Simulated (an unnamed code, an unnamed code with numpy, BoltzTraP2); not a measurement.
# KMgI3 (invented, perovskite type): band edges, effective masses and transport, part 2 of 2

How do electrons and holes move in KMgI3 (invented, perovskite type)? Find the band edges, their curvature and the transport coefficients against doping.

unnamed code; DFT PBE, scalar-relativistic, plane waves, PAW.

So far, gap on the ground-state mesh (eV): step 2 (a first look on a coarse mesh) 1.20; step 3 (relaxing cell and atoms, k-mesh 6×6×6, smearing width 0.02 eV) 1.19; step 6 (k-mesh 6×6×6, smearing width 0.01 eV, other band count) 1.19.

### 7. Transport from the interpolated bands (continued)

The density of states has structure finer than the step of the table below, so its rows give means over 0.1 eV, whole bins alone (the curve runs from -1.5 to 2.68 eV). Peaks (eV: height): -1.34: 6.46, -1.22: 11.9, -0.76: 10.4, -0.64: 10.7, -0.50: 11.6, -0.38: 7.14.

The density of states by energy, zero at the valence-band maximum; means over each step:

```
energy (eV)  density of states (states/eV/cell)
       -1.4                                4.61
       -1.3                                5.84
       -1.2                                9.89
       -1.1                                7.24
       -1.0                                5.28
       -0.9                                5.19
       -0.8                                8.20
       -0.7                                9.26
       -0.6                                9.18
       -0.5                                9.27
       -0.4                                6.43
       -0.3                                4.38
       -0.2                                3.49
       -0.1                                3.19
        0.0                                1.13
        0.1                                   0
        0.2                                   0
        0.3                                   0
        0.4                                   0
        0.5                                   0
        0.6                                   0
        0.7                                   0
        0.8                                   0
        0.9                                   0
        1.0                                   0
        1.1                                   0
        1.2                              0.0125
        1.3                              0.0485
        1.4                              0.0836
        1.5                               0.109
        1.6                               0.133
        1.7                               0.169
        1.8                               0.194
        1.9                               0.228
        2.0                               0.257
        2.1                               0.294
        2.2                               0.332
        2.3                               0.374
        2.4                               0.410
        2.5                               0.456
        2.6                               0.499
```

The hot, lightly doped rows show conduction by both carriers. Its onset is set by the gap, which a semilocal level does not get right.

Settings: bands on 8×8×8 points, 274 star functions (5 a point), sums on 55×55×55; no shift of the gap.

The thermal density-of-states mass of electrons, 0.22 mₑ, agrees with 0.21 mₑ from the curvature and the valley count.

### 8. BoltzTraP2

A public code on the same bands checks the own sums.

This step: DFT PBE, scalar-relativistic, plane waves, PAW; rigid bands, constant relaxation time (BoltzTraP2 26.3.1).

On the command line:

```
> btp2 -vv -n 4 interpolate -m 5 -e -0.1 -E 0.1 boltztrap.boltztrap
> btp2 -vv -n 4 integrate interpolation.bt2 250:800:250
```

Elapsed: 2.2 s, on 4 threads of AMD EPYC 9R45, shared host; peak memory 1 GiB.

Resolved: 1.6 or more steps of the interpolation mesh to the thermal or Fermi wavevector, and some 400 points in the thermal shell; interpolated between the rows of .condtens and .halltens to the stated doping; x, y and z agree. Transport, by row:

| T (K) | doping (cm^-3, + holes) | mu - E_VBM (eV) | S x (uV/K) | sigma/tau x (1/(Ω m s)) | kappa_e/tau x (W/(m K s)) | R_H xyz, B along z (cm³/C) | resolved by the mesh |
| --- | --- | --- | --- | --- | --- | --- | --- |
| 250 | -1.00e21 | 2.294 | -32.9 | 7.32e19 | 3.31e14 | -0.00523 | no |
| 250 | -3.00e20 | 1.777 | -27.9 | 1.91e19 | 1.78e14 | -0.0273 | no |
| 250 | -1.00e20 | 1.504 | -18.9 | 9.78e18 | 6.06e13 | -0.0619 | no |
| 250 | -3.00e19 | 1.341 | -52 | 3.96e18 | 1.45e13 | -0.175 | no |
| 250 | -1.00e19 | 1.265 | -108.3 | 1.17e18 | 7.23e12 | -0.639 | no |
| 250 | -1.00e18 | 1.185 | -281.3 | 1.29e17 | 5.42e11 | -6.06 | no |
| 250 | 1.00e18 | 0.1156 | 655.3 | 2.42e16 | 9.15e10 | 5.16 | yes |
| 250 | 1.00e19 | 0.0657 | 457 | 2.42e17 | 9.19e11 | 0.516 | yes |
| 250 | 3.00e19 | 0.0412 | 362.5 | 7.24e17 | 2.78e12 | 0.172 | yes |
| 250 | 1.00e20 | 0.0124 | 259.7 | 2.40e18 | 9.47e12 | 0.0514 | yes |
| 250 | 3.00e20 | -0.0195 | 168.4 | 7.08e18 | 3.00e13 | 0.0171 | yes |
| 250 | 1.00e21 | -0.0767 | 78 | 2.23e19 | 1.13e14 | 0.0051 | no |
| 500 | -1.00e21 | 2.288 | -22.4 | 6.50e19 | 7.41e14 | -0.00601 | yes |
| 500 | -3.00e20 | 1.772 | -35.6 | 2.37e19 | 3.14e14 | -0.0216 | no |
| 500 | -1.00e20 | 1.499 | -55.3 | 9.66e18 | 1.10e14 | -0.0624 | no |
| 500 | -3.00e19 | 1.33 | -104.1 | 3.31e18 | 3.40e13 | -0.205 | no |
| 500 | -1.00e19 | 1.242 | -182.1 | 1.17e18 | 1.10e13 | -0.611 | no |
| 500 | -1.00e18 | 1.122 | -368.1 | 1.21e17 | 1.08e12 | -6.12 | no |
| 500 | 1.00e18 | 0.2693 | 721.5 | 2.26e16 | 1.65e11 | 5.07 | yes |
| 500 | 1.00e19 | 0.1698 | 523.2 | 2.26e17 | 1.66e12 | 0.506 | yes |
| 500 | 3.00e19 | 0.1218 | 428.6 | 6.78e17 | 4.99e12 | 0.169 | yes |
| 500 | 1.00e20 | 0.0674 | 325.2 | 2.25e18 | 1.68e13 | 0.0505 | yes |
| 500 | 3.00e20 | 0.013 | 231.8 | 6.67e18 | 5.17e13 | 0.0168 | yes |
| 500 | 1.00e21 | -0.0652 | 133.7 | 2.14e19 | 1.85e14 | 0.00493 | yes |
| 750 | -1.00e21 | 2.284 | -26.1 | 6.36e19 | 1.14e15 | -0.00617 | yes |
| 750 | -3.00e20 | 1.766 | -48.5 | 2.44e19 | 4.37e14 | -0.0209 | no |
| 750 | -1.00e20 | 1.488 | -84.3 | 9.45e18 | 1.58e14 | -0.063 | no |
| 750 | -3.00e19 | 1.311 | -148.9 | 3.16e18 | 4.80e13 | -0.209 | no |
| 750 | -1.00e19 | 1.206 | -230.1 | 1.11e18 | 1.56e13 | -0.62 | no |
| 750 | -1.00e18 | 1.041 | -421.7 | 1.14e17 | 1.54e12 | -6.19 | no |
| 750 | 1.00e18 | 0.4364 | 758.6 | 2.13e16 | 2.56e11 | 4.9 | yes |
| 750 | 1.00e19 | 0.2873 | 561.2 | 2.13e17 | 2.28e12 | 0.492 | yes |
| 750 | 3.00e19 | 0.2157 | 466.6 | 6.39e17 | 6.84e12 | 0.164 | yes |
| 750 | 1.00e20 | 0.1356 | 363 | 2.12e18 | 2.29e13 | 0.0491 | yes |
| 750 | 3.00e20 | 0.0581 | 269.1 | 6.31e18 | 6.99e13 | 0.0163 | yes |
| 750 | 1.00e21 | -0.0432 | 168.3 | 2.03e19 | 2.44e14 | 0.00476 | yes |

### 9. Results

```
gap                                                      : 1.193 eV, indirect
valence-band maximum                                     : R
conduction-band minimum                                  : Γ
electron masses (mₑ)                                     : 0.212, 0.212, 0.212
hole masses along [100], from the top branch down (mₑ)   : 22.2, 0.554, 0.554
hole masses along [111], from the top branch down (mₑ)   : 1.36, 0.69, 0.69
Seebeck coefficient at 300 K, p-type 1e19 cm⁻³ (x, y, z) : 477, 477, 477 µV/K
```

What this shows: KMgI3 (invented, perovskite type) has an indirect gap of 1.19 eV at this level, from R to Γ, with conductivity masses of 0.21 mₑ (from the curvature) for electrons and 1.2 mₑ (thermal average) for holes. The conduction valley is nearly isotropic. The valence top is 3-fold degenerate, so holes have several branches whose masses depend on direction. Spin–orbit coupling, left out here, would split a branch off, which lowers the hole density of states and the p-type Seebeck coefficient. At 1e20 cm⁻³ and 300 K the power factor over τ is larger for holes, by a factor of 16; equal relaxation times are assumed, which favours heavy bands. At low doping and high temperature, carriers excited across this gap cut the Seebeck coefficient and raise the Lorenz number. Between 1e17 and 1e18 cm⁻³ the Seebeck coefficient of holes falls by 198 µV/K, the (k/e) ln 10 = 198 µV/K a decade of a non-degenerate gas. At 300 K and 1e18 cm⁻³ the holes give a Lorenz number of 1.50e-8 V²/K², against 1.86e-8 for one parabolic band: bands that are flat along one direction or narrow against kT pull it down (1.49e-8 in two dimensions). Semilocal functionals usually give gaps that are too small, and light masses that are too light along with them. Spin–orbit coupling is left out, which can shift and split bands of the heavier elements. The structure was built on a prototype and is not known to exist; its stability against other structures was not tested. A zone-centre mode is imaginary: this structure is unstable and would distort.

[Launcher and loader lines and one remark on files are left out of these logs.]

[Logs are printed without paths, hosts, clocks, repeated set-up lines and the standing remarks that a program may print on its own settings, such as how far it seeks lower states.]

[Hosts, paths, dates, database ids (printed as entryN), source tags and the programs' standing remarks are cut or masked in the printed files.]
